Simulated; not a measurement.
**Sc on Pt(100): change of the work function**

Wanted: Δφ(θ) for Sc/Pt(100), starting from the hollow site.

Main program and level: unnamed code; plane-wave DFT, PBE, built-in PAW, in the first sound run; inputs show where later runs differ.

### 1. The starting structure

The cell holds 4 atoms: 4 Pt. Cell: a = 2.772 Å, b = 2.772 Å, c = 23.880 Å, α = 90.0°, β = 90.0°, γ = 90.0°. Vacuum lies along c.

As a file:

```cif
data_structure
_symmetry_space_group_name_H-M 'P 1'
_symmetry_Int_Tables_number 1
_cell_length_a 2.7719
_cell_length_b 2.7719
_cell_length_c 23.8800
_cell_angle_alpha 90.000
_cell_angle_beta 90.000
_cell_angle_gamma 90.000
_cell_volume 183.47
loop_
_atom_site_label
_atom_site_type_symbol
_atom_site_fract_x
_atom_site_fract_y
_atom_site_fract_z
_atom_site_occupancy
Pt1 Pt 0.50000 0.50000 0.37688 1
Pt2 Pt 0.00000 0.00000 0.45896 1
Pt3 Pt 0.50000 0.50000 0.54104 1
Pt4 Pt 0.00000 0.00000 0.62312 1
```

### 2. The clean slab

The bare slab comes first, as the zero from which every change is counted. The two lowest layers are held at bulk places and the upper ones relax. The dipole correction removes the false field that a one-sided slab makes across the periodic vacuum, so each face gets a flat vacuum level of its own.

File input.yaml:

```yaml
crystal:
  lattice:
    - [2.7718585823, 0.0, 0.0]
    - [0.0, 2.7718585823, 0.0]
    - [0.0, 0.0, 23.88]
  atoms:
    - { symbol: Pt, position: [0.5, 0.5, 0.3768844221] }
    - { symbol: Pt, position: [0.0, 0.0, 0.458961474] }
    - { symbol: Pt, position: [0.5, 0.5, 0.541038526] }
    - { symbol: Pt, position: [0.0, 0.0, 0.6231155779] }
kpoints:
  mp_grid: { grid: [11, 11, 1] }
hamiltonian:
  xc: pbe
scf:
  occupations: { method: fermi_dirac, width: 0.1 }
  convergence: { dr2_threshold: 1.0e-08 }
efield:
  axis: 3
  dipole_correction: true
  ramp_position: 0.97
  ramp_width: 0.06
relax:
  f_tol: 0.02
  max_steps: 60
  constraints: [{ sites: [0, 1] }]
output:
  write_potential: true
  write_density: true
  volumetric_format: npy
```

Run with:

```sh
dft run input.yaml --threads 4 --pin off --max-ram 12288MiB --backend cpu --events-out ev --progress --plain --runs-dir out
```

Numbers of over 12 decimals in the logs are rounded to 6 here.

The program printed:

```text
Engine: dft, x86_64-unknown-linux-gnu
Pseudopotentials: kind: paw
Pseudopotential: Pt, paw, valence charge 18, recommended cutoff 420 eV (normal), Pt.paw
Functional definition: PBE
  parameter kappa = 0.804
  parameter beta = 0.066725
  exchange = pbe_x(kappa = kappa, mu = beta*pi^2/3)
  correlation = pbe_c(beta = beta)
Crystal: 4 atoms, lattice volume = 183.475 Å³
Basis set: ecut = 420 eV, 3659 PW (Γ), exchange–correlation on 40×40×320 points (8 copies of the dense FFT grid, shifted against one another)
Bands: 44, of which v1, the nominal top of the filled ones, is band 36 counted from 1 (35 counted from 0)
Symmetry: 8 space group operations
k-points: 21 of 121
Non-local potential: Pt, projectors of the file, l = 0: 3, l = 1: 2, l = 2: 2, l = 3: 1
PAW form: soft (Blöchl's): semilocal exchange-correlation on the pseudo side does not see the compensation charge
PAW one-centre angular grid: Pt, 590 points (default); XC on 64 Gauss nodes
Initial density: superposition of atomic densities (neutral atoms: chi_scale 0, normalization atom), corrected by the library's trained network
Initial wavefunctions: pseudopotential atomic-orbital guess
Functional: x = pbe(κ = 0.804, μ = 0.219515), c = pbe(β = 0.066725)
SCF iter   1: F=—  HF=-50090.448892 eV  |F-HF|=—  |Δ(HF+E_count)|=         —  Δρ=7.64e-3  dr2=5.63e-1  ethr=1.77e-3  p=0.000 e·Å  D=1.88e-13 V/Å  ΔV_dip=-0.00 eV  dr2_dipole=2.03e-7  V_vac-E_F(+/−)=5.20/5.20 eV  ⟨swp⟩=8.1  Hψ=4193  notcnv=0  defer=7
efield: sawtooth ramp at fractional position 0.9700 (set: `efield.ramp_position`, or a place that a band, a saddle search or an elastic batch's reference lends), width 0.0600; the density the first Hamiltonian is built on has a dipole p = 0.000 e·Å; the dipole correction subtracts the counter field D = 1.88e-13 V/Å, which shifts the + side's vacuum level by -0.00 eV against the − side's; the planar-averaged density in the ramp window peaks in size at 3.8e-6 e/Å³
preconditioner: auto → LDOS  [metal: Δε(μ)=0.027 eV  Ē_g=7.419 eV  σ=0.100 eV  W_gap=0.07  n_scr=36 (ndim 8)  ℏωp=17.3 eV  f_vac=0.607  D(μ)=6.83/eV (n_scr^D=54)  β→1.0]
SCF iter   2: F=—  HF=-50090.434070 eV  |F-HF|=—  |Δ(HF+E_count)|=   1.48e-2  Δρ=5.14e-3  dr2=8.78e-2  ethr=7.81e-4  p=0.000 e·Å  D=7.48e-6 V/Å  ΔV_dip=-0.00 eV  dr2_dipole=1.27e-7  V_vac-E_F(+/−)=5.66/5.66 eV  ⟨swp⟩=2.5  Hψ=1298  notcnv=0  defer=18
SCF iter   3: F=—  HF=-50090.426786 eV  |F-HF|=—  |Δ(HF+E_count)|=   7.28e-3  Δρ=1.87e-3  dr2=6.56e-2  ethr=1.22e-4  p=-0.000 e·Å  D=-1.57e-6 V/Å  ΔV_dip=0.00 eV  dr2_dipole=2.73e-8  V_vac-E_F(+/−)=5.54/5.54 eV  ⟨swp⟩=2.0  Hψ=1450  notcnv=0  defer=18
SCF iter   4: F=—  HF=-50090.422581 eV  |F-HF|=—  |Δ(HF+E_count)|=   4.21e-3  Δρ=7.21e-4  dr2=1.55e-3  ethr=9.11e-5  p=-0.000 e·Å  D=-2.42e-7 V/Å  ΔV_dip=0.00 eV  dr2_dipole=2.43e-9  V_vac-E_F(+/−)=5.66/5.66 eV  ⟨swp⟩=2.1  Hψ=1146  notcnv=0  defer=18
SCF iter   5: F=—  HF=-50090.422673 eV  |F-HF|=—  |Δ(HF+E_count)|=   9.22e-5  Δρ=2.63e-4  dr2=1.27e-4  ethr=2.15e-6  p=0.000 e·Å  D=2.76e-7 V/Å  ΔV_dip=-0.00 eV  dr2_dipole=1.06e-10  V_vac-E_F(+/−)=5.64/5.64 eV  ⟨swp⟩=2.3  Hψ=1458  notcnv=0  defer=18
SCF iter   6: F=—  HF=-50090.422698 eV  |F-HF|=—  |Δ(HF+E_count)|=   2.52e-5  Δρ=6.53e-5  dr2=1.86e-5  ethr=1.76e-7  p=0.000 e·Å  D=1.38e-7 V/Å  ΔV_dip=-0.00 eV  dr2_dipole=2.66e-15  V_vac-E_F(+/−)=5.64/5.64 eV  ⟨swp⟩=2.1  Hψ=1387  notcnv=0  defer=18
SCF iter   7: F=—  HF=-50090.422721 eV  |F-HF|=—  |Δ(HF+E_count)|=   2.35e-5  Δρ=2.13e-5  dr2=6.23e-7  ethr=2.59e-8  p=0.000 e·Å  D=6.24e-8 V/Å  ΔV_dip=-0.00 eV  dr2_dipole=7.90e-12  V_vac-E_F(+/−)=5.64/5.64 eV  ⟨swp⟩=2.1  Hψ=1349  notcnv=0  defer=18
SCF iter   8: F=—  HF=-50090.422716 eV  |F-HF|=—  |Δ(HF+E_count)|=   5.09e-6  Δρ=5.49e-6  dr2=1.26e-7  ethr=8.66e-10  p=0.000 e·Å  D=2.78e-8 V/Å  ΔV_dip=-0.00 eV  dr2_dipole=1.69e-13  V_vac-E_F(+/−)=5.64/5.64 eV  ⟨swp⟩=2.8  Hψ=1688  notcnv=0  defer=18
SCF iter   9: F=-50090.422716 eV  HF=-50090.422716 eV  |F-HF|=7.06e-9  |Δ(HF+E_count)|=   4.65e-8  Δρ=1.32e-6  dr2=4.65e-9  ethr=1.39e-11  p=0.000 e·Å  D=5.76e-9 V/Å  ΔV_dip=-0.00 eV  dr2_dipole=2.56e-15  V_vac-E_F(+/−)=5.64/5.64 eV  ⟨swp⟩=8.5  Hψ=7143  notcnv=0
SCF 1 converged in 9 iterations: F = -50090.422716 eV  dr2 = 4.65e-9
  greatest PAW one-centre occupation: 1.000 electrons in one spin orbital (limit 2), on the Pt atom at site 1 (counted from 0), in its partial waves of l = 0
relax step   1: F+E_penalty+E_count = -50090.42271640 eV  Δ(F+E_penalty+E_count) = +0.000e0 eV  max|allowed force component| = 2.324e-1 eV/Å  Δτ_max = 0.0000 Å  (9 SCF iters, accepted)
Initial density: handed on by an earlier stage of this run
Initial wavefunctions: those handed on with the density
iter 1 solved again at ethr=1.18e-4 eV; its pass at ethr=3.10e-3 eV (dr2=8.51e-2 eV) is discarded
SCF iter   1: F=—  HF=-50090.430776 eV  |F-HF|=—  |Δ(HF+E_count)|=         —  Δρ=6.55e-3  dr2=1.01e-1  ethr=1.18e-4  p=0.000 e·Å  D=1.28e-7 V/Å  ΔV_dip=-0.00 eV  dr2_dipole=1.74e-2  V_vac-E_F(+/−)=5.67/5.67 eV  ⟨swp⟩=2.0  Hψ=3680  notcnv=0  defer=18
efield: sawtooth ramp at fractional position 0.9700 (set: `efield.ramp_position`, or a place that a band, a saddle search or an elastic batch's reference lends), width 0.0600; the density the first Hamiltonian is built on has a dipole p = 0.000 e·Å; the dipole correction subtracts the counter field D = 1.28e-7 V/Å, which shifts the + side's vacuum level by -0.00 eV against the − side's; the planar-averaged density in the ramp window peaks in size at 4.1e-7 e/Å³
eigensolver tolerance schedule calibrated: the retry pair's looser diagonalisation under-reported the residual by θ = 0.15 (0.11/decade); ethr = c·dr2/N_el runs at the constant in force after the calibration composes with the one it found (an armed cap, an earlier calibration), c = 8.6e-2
preconditioner: auto → LDOS  [metal: Δε(μ)=0.009 eV  Ē_g=7.434 eV  σ=0.100 eV  W_gap=0.02  n_scr=36 (ndim 8)  ℏωp=17.3 eV  f_vac=0.603  D(μ)=7.17/eV (n_scr^D=64)  β→1.0]
SCF iter   2: F=—  HF=-50090.429150 eV  |F-HF|=—  |Δ(HF+E_count)|=   1.63e-3  Δρ=2.81e-3  dr2=3.69e-2  ethr=1.18e-4  p=0.004 e·Å  D=4.03e-3 V/Å  ΔV_dip=-0.10 eV  dr2_dipole=6.92e-3  V_vac-E_F(+/−)=5.56/5.66 eV  ⟨swp⟩=2.0  Hψ=1573  notcnv=0  defer=18
SCF iter   3: F=—  HF=-50090.422928 eV  |F-HF|=—  |Δ(HF+E_count)|=   6.22e-3  Δρ=1.05e-3  dr2=5.54e-3  ethr=4.39e-5  p=-0.001 e·Å  D=-1.10e-3 V/Å  ΔV_dip=0.03 eV  dr2_dipole=5.26e-5  V_vac-E_F(+/−)=5.69/5.66 eV  ⟨swp⟩=2.2  Hψ=1571  notcnv=0  defer=18
[...]
SCF iter   9: F=—  HF=-50090.422167 eV  |F-HF|=—  |Δ(HF+E_count)|=   2.67e-7  Δρ=3.60e-6  dr2=5.89e-8  ethr=3.67e-10  p=-0.000 e·Å  D=-1.75e-4 V/Å  ΔV_dip=0.00 eV  dr2_dipole=2.20e-11  V_vac-E_F(+/−)=5.66/5.66 eV  ⟨swp⟩=2.1  Hψ=1306  notcnv=0  defer=18
SCF iter  10: F=—  HF=-50090.422167 eV  |F-HF|=—  |Δ(HF+E_count)|=   6.77e-8  Δρ=1.83e-6  dr2=1.94e-8  ethr=7.00e-11  p=-0.000 e·Å  D=-1.72e-4 V/Å  ΔV_dip=0.00 eV  dr2_dipole=4.44e-10  V_vac-E_F(+/−)=5.66/5.66 eV  ⟨swp⟩=1.9  Hψ=1182  notcnv=0  defer=18
SCF iter  11: F=-50090.422167 eV  HF=-50090.422167 eV  |F-HF|=1.80e-9  |Δ(HF+E_count)|=   1.49e-8  Δρ=7.47e-7  dr2=4.09e-9  ethr=1.19e-11  p=-0.000 e·Å  D=-1.71e-4 V/Å  ΔV_dip=0.00 eV  dr2_dipole=2.44e-12  V_vac-E_F(+/−)=5.66/5.66 eV  ⟨swp⟩=9.6  Hψ=6149  notcnv=0
SCF 2 converged in 11 iterations: F = -50090.422167 eV  dr2 = 4.09e-9
relax step   2: F+E_penalty+E_count = -50090.42216709 eV  Δ(F+E_penalty+E_count) = +5.493e-4 eV  max|allowed force component| = 1.978e-1 eV/Å  Δτ_max = 0.1037 Å  (11 SCF iters, rejected (line search))
SCF iter   1: F=—  HF=-50090.433348 eV  |F-HF|=—  |Δ(HF+E_count)|=         —  Δρ=3.81e-3  dr2=5.84e-2  ethr=4.24e-4  p=-0.000 e·Å  D=-1.71e-4 V/Å  ΔV_dip=0.00 eV  dr2_dipole=1.43e-2  V_vac-E_F(+/−)=5.64/5.63 eV  ⟨swp⟩=4.8  Hψ=2245  notcnv=0  defer=18
efield: sawtooth ramp at fractional position 0.9700 (set: `efield.ramp_position`, or a place that a band, a saddle search or an elastic batch's reference lends), width 0.0600; the density the first Hamiltonian is built on has a dipole p = -0.000 e·Å; the dipole correction subtracts the counter field D = -1.71e-4 V/Å, which shifts the + side's vacuum level by +0.00 eV against the − side's; the planar-averaged density in the ramp window peaks in size at 4.2e-7 e/Å³
preconditioner: auto → LDOS  [metal: Δε(μ)=0.027 eV  Ē_g=7.444 eV  σ=0.100 eV  W_gap=0.07  n_scr=36 (ndim 8)  ℏωp=17.3 eV  f_vac=0.605  D(μ)=7.00/eV (n_scr^D=62)  β→1.0]
SCF iter   2: F=—  HF=-50090.431019 eV  |F-HF|=—  |Δ(HF+E_count)|=   2.33e-3  Δρ=1.54e-3  dr2=1.03e-2  ethr=8.11e-5  p=-0.002 e·Å  D=-1.94e-3 V/Å  ΔV_dip=0.05 eV  dr2_dipole=1.85e-3  V_vac-E_F(+/−)=5.69/5.65 eV  ⟨swp⟩=2.0  Hψ=1544  notcnv=0  defer=18
SCF iter   3: F=—  HF=-50090.429589 eV  |F-HF|=—  |Δ(HF+E_count)|=   1.43e-3  Δρ=7.99e-4  dr2=3.53e-3  ethr=1.43e-5  p=0.001 e·Å  D=1.23e-3 V/Å  ΔV_dip=-0.03 eV  dr2_dipole=3.13e-5  V_vac-E_F(+/−)=5.61/5.64 eV  ⟨swp⟩=2.2  Hψ=1527  notcnv=0  defer=18
SCF iter   4: F=—  HF=-50090.429102 eV  |F-HF|=—  |Δ(HF+E_count)|=   4.87e-4  Δρ=3.02e-4  dr2=4.20e-4  ethr=4.90e-6  p=0.000 e·Å  D=4.36e-4 V/Å  ΔV_dip=-0.01 eV  dr2_dipole=1.66e-5  V_vac-E_F(+/−)=5.64/5.65 eV  ⟨swp⟩=2.1  Hψ=1231  notcnv=0  defer=18
SCF iter   5: F=—  HF=-50090.429031 eV  |F-HF|=—  |Δ(HF+E_count)|=   7.14e-5  Δρ=9.17e-5  dr2=7.65e-5  ethr=5.83e-7  p=0.000 e·Å  D=8.03e-5 V/Å  ΔV_dip=-0.00 eV  dr2_dipole=5.71e-7  V_vac-E_F(+/−)=5.64/5.65 eV  ⟨swp⟩=2.2  Hψ=1383  notcnv=0  defer=18
SCF iter   6: F=—  HF=-50090.429023 eV  |F-HF|=—  |Δ(HF+E_count)|=   8.04e-6  Δρ=3.21e-5  dr2=1.07e-5  ethr=1.06e-7  p=-0.000 e·Å  D=-5.63e-5 V/Å  ΔV_dip=0.00 eV  dr2_dipole=3.67e-8  V_vac-E_F(+/−)=5.65/5.65 eV  ⟨swp⟩=2.0  Hψ=1338  notcnv=0  defer=18
SCF iter   7: F=—  HF=-50090.429027 eV  |F-HF|=—  |Δ(HF+E_count)|=   4.20e-6  Δρ=1.56e-5  dr2=8.71e-7  ethr=1.48e-8  p=-0.000 e·Å  D=-7.33e-5 V/Å  ΔV_dip=0.00 eV  dr2_dipole=3.94e-10  V_vac-E_F(+/−)=5.65/5.65 eV  ⟨swp⟩=1.3  Hψ=918  notcnv=0  defer=18
SCF iter   8: F=—  HF=-50090.429032 eV  |F-HF|=—  |Δ(HF+E_count)|=   4.87e-6  Δρ=4.53e-6  dr2=6.58e-8  ethr=1.21e-9  p=-0.000 e·Å  D=-8.09e-5 V/Å  ΔV_dip=0.00 eV  dr2_dipole=1.82e-10  V_vac-E_F(+/−)=5.65/5.65 eV  ⟨swp⟩=2.0  Hψ=1374  notcnv=0  defer=18
SCF iter   9: F=—  HF=-50090.429032 eV  |F-HF|=—  |Δ(HF+E_count)|=   1.15e-7  Δρ=1.95e-6  dr2=1.75e-8  ethr=1.39e-11  p=-0.000 e·Å  D=-7.68e-5 V/Å  ΔV_dip=0.00 eV  dr2_dipole=1.66e-10  V_vac-E_F(+/−)=5.65/5.65 eV  ⟨swp⟩=10.1  Hψ=6662  notcnv=0
SCF iter  10: F=-50090.429032 eV  HF=-50090.429032 eV  |F-HF|=3.09e-9  |Δ(HF+E_count)|=   2.74e-8  Δρ=1.09e-6  dr2=4.67e-9  ethr=1.39e-11  p=-0.000 e·Å  D=-7.39e-5 V/Å  ΔV_dip=0.00 eV  dr2_dipole=4.69e-12  V_vac-E_F(+/−)=5.65/5.65 eV  ⟨swp⟩=9.4  Hψ=6153  notcnv=0
SCF 3 converged in 10 iterations: F = -50090.429032 eV  dr2 = 4.67e-9
relax step   3: F+E_penalty+E_count = -50090.42903199 eV  Δ(F+E_penalty+E_count) = -6.316e-3 eV  max|allowed force component| = 1.714e-2 eV/Å  Δτ_max = 0.0464 Å  (10 SCF iters, accepted)
NSCF: frozen V_eff on 21 k-points
the band table was solved once a step of the walk had ended and its energy, with any forces and stress, was formed, with the checks that follow a solve (5070 applications of the Hamiltonian). They found nothing against the state; the energy, forces and stress were not computed again (output.eigenvalues in the input reference)
WARN: The output density's exchange-correlation potential varies sharply where the density is thin. Do not read a vacuum level from v_tot or v_xc, or from such a field of the output density. On a cell that repeats whose density bears no net charge and no dipole along the vacuum's axis use v_es (v_loc + v_h of the components); under efield.dipole_correction with no amplitude use v_es + v_field, which holds any externa [...]
SCF converged after 10 iterations
Free energy (F): -50090.429032 eV
Harris-Foulkes:  -50090.429032 eV  (|F-HF|=3.09e-9)
Internal energy: -50090.203629 eV  (E = F + TS)
E sigma→0 (E₀):  -50090.316330 eV
Entropy (-TS):   -0.225403 eV (-56.351 meV/atom)
Fermi energy:    3.859681 eV
Dipole field:    D = -0.000077 V/Å  (p = -0.000078 e·Å, saw-weighted, corrected)
Work function:   Φ+ = 5.6472 eV   Φ− = 5.6454 eV
Levels:          The Fermi level and band energies are counted from a zero that moves with the ramp; work functions are not
--- Per-component energies (eV) ---
  E_band       = -1889.364603
  E_kinetic    = 2546.886277
  E_local      = -116657.120370  (includes V_loc(G=0)·N_el)
  E_nonlocal   = 801.008557
  E_hartree    = 56890.720732
  E_xc         = -1043.935505
  E_vxc        = -1206.864901  (∫ρ·V_xc dr)
  E_paw        = -37816.430335  (= ΣΔE_a)
  E_vpaw       = -1154.716464  (= ΣTr[D̂ρ^β])
  E_aug_tail   = 0.000803  (compensation charges beyond the density's cutoff)
  E_efield     = 0.000000  (sawtooth field / dipole correction)
  E_vefield    = 0.000118  (∫n·V_field dr)
  E_ewald      = 45188.666213
  E_smearing   = -0.225403  (= −TS)
  E_closure    = -0.000000  (closes the sum)
  Σ components = -50090.429032   (vs F -50090.429032, Δ=0.00e0)
--- Forces (eV/Å), atoms counted from 1 ---
  atom   1  Pt     0.00000000     0.00000000    -0.05154498
  atom   2  Pt     0.00000000     0.00000000     0.03404903
  atom   3  Pt     0.00000000     0.00000000     0.01713596
  atom   4  Pt     0.00000000     0.00000000     0.00034839
  max |Σ_I F_I| component: 1.16e-5 eV/Å
--- Band table (eV; the first three rows and the last of 21) ---
  k-point 0: bands = [... 32 lower, 3.1306, 3.2089, 3.2089, 3.8309, 4.0077, 4.1226, 4.1226, 4.1303, ... 4 higher]
  k-point 1: bands = [... 32 lower, 2.7026, 2.7277, 3.4875, 3.5424, 3.6289, 3.8812, 4.1895, 4.7900, ... 4 higher]
  k-point 2: bands = [... 32 lower, 2.4314, 2.4819, 3.3391, 3.3798, 3.5032, 3.8620, 4.1610, 5.7973, ... 4 higher]
  k-point 20: bands = [... 32 lower, 4.0945, 4.2427, 4.6812, 4.7772, 6.5819, 7.7308, 9.0363, 10.3194, ... 4 higher]
--- Relaxed structure (3 steps of the walk, 2 accepted, 0 SCFs on fresh bases) ---
  F+E_penalty+E_count = -50090.42903199 eV   max|allowed force component| = 1.714e-2 eV/Å
  atoms:
    - { symbol: Pt, position: [0.5, 0.5, 0.3768844221] }
    - { symbol: Pt, position: [0.0, 0.0, 0.458961474] }
    - { symbol: Pt, position: [0.5, 0.5, 0.542666] }
    - { symbol: Pt, position: [0, 0.0, 0.625060] }
```

Wall time 15 s (4 threads of Intel Xeon Platinum 8259CL at 2.50GHz (Skylake/Cascade Lake), shared host); peak memory 0.6 GiB; 56 s of CPU time.

The steps of the relaxation:

```tsv
step	energy less that of the first step (eV)	largest force component (eV/Å)
1	0.0000	0.2324
2	0.0005	0.1978
3	-0.0063	0.0171
```

Relaxation step 2 was tried and not accepted.

The run keeps the 8 symmetry operations that it works with, so distortions that break them were not tested.

The atoms that moved most (Å):

```tsv
atom	dx	dy	dz	length
Pt4	0.000	0.000	0.046	0.046
Pt3	0.000	0.000	0.039	0.039
```

Final coordinates:

```xyz
4
Lattice="2.7719 0.0000 0.0000 0.0000 2.7719 0.0000 0.0000 0.0000 23.8800" Properties=species:S:1:pos:R:3
Pt    1.3859    1.3859    9.0000
Pt    0.0000    0.0000   10.9600
Pt    1.3859    1.3859   12.9589
Pt    0.0000    0.0000   14.9264
```

Numbers from this step:

| Quantity | Value |
| --- | --- |
| energy at zero smearing | -50090.3163 eV |
| work function, upper face | 5.647 eV |
| dipole along the normal | -7.80e-5 e·Å |

Running mean over 1.96 Å of the planar mean; the ramp of the sawtooth is left out. The electron's electrostatic potential energy less the Fermi level by z:

```tsv
z (Å)	electron's electrostatic potential energy less the Fermi level (eV)
3.0	5.65
3.5	5.65
4.0	5.65
4.5	5.64
5.0	5.64
5.5	5.64
6.0	5.60
6.5	5.48
7.0	4.95
7.5	2.58
8.0	-3.04
8.5	-8.80
9.0	-11.3
9.5	-11.8
10.0	-12.0
10.5	-12.1
11.0	-12.1
11.5	-11.9
12.0	-11.8
12.5	-12.0
13.0	-12.1
13.5	-12.0
14.0	-11.9
14.5	-11.7
15.0	-11.1
15.5	-8.09
16.0	-2.09
16.5	3.14
17.0	5.08
17.5	5.51
18.0	5.61
18.5	5.64
19.0	5.65
19.5	5.65
20.0	5.65
20.5	5.65
```

The relaxation took 3 steps and lowered the energy by 0.0063 eV; the largest force on the free atoms ends at 0.017 eV/Å.

The work function of the upper face is 5.65 eV.

[end of part 1 of 4]

[Logs are printed without paths, hosts, clocks, repeated set-up lines and the standing remarks that a program may print on its own settings, such as how far it seeks lower states.]

[Hosts, paths, dates, database ids (printed as entryN), source tags and the programs' standing remarks are cut or masked in the printed files.]

[Maps of the electrostatic potential energy from the program leave out the sawtooth potential of an applied field or a dipole correction, so their vacuum need not be flat; planar profiles and work functions include it.]
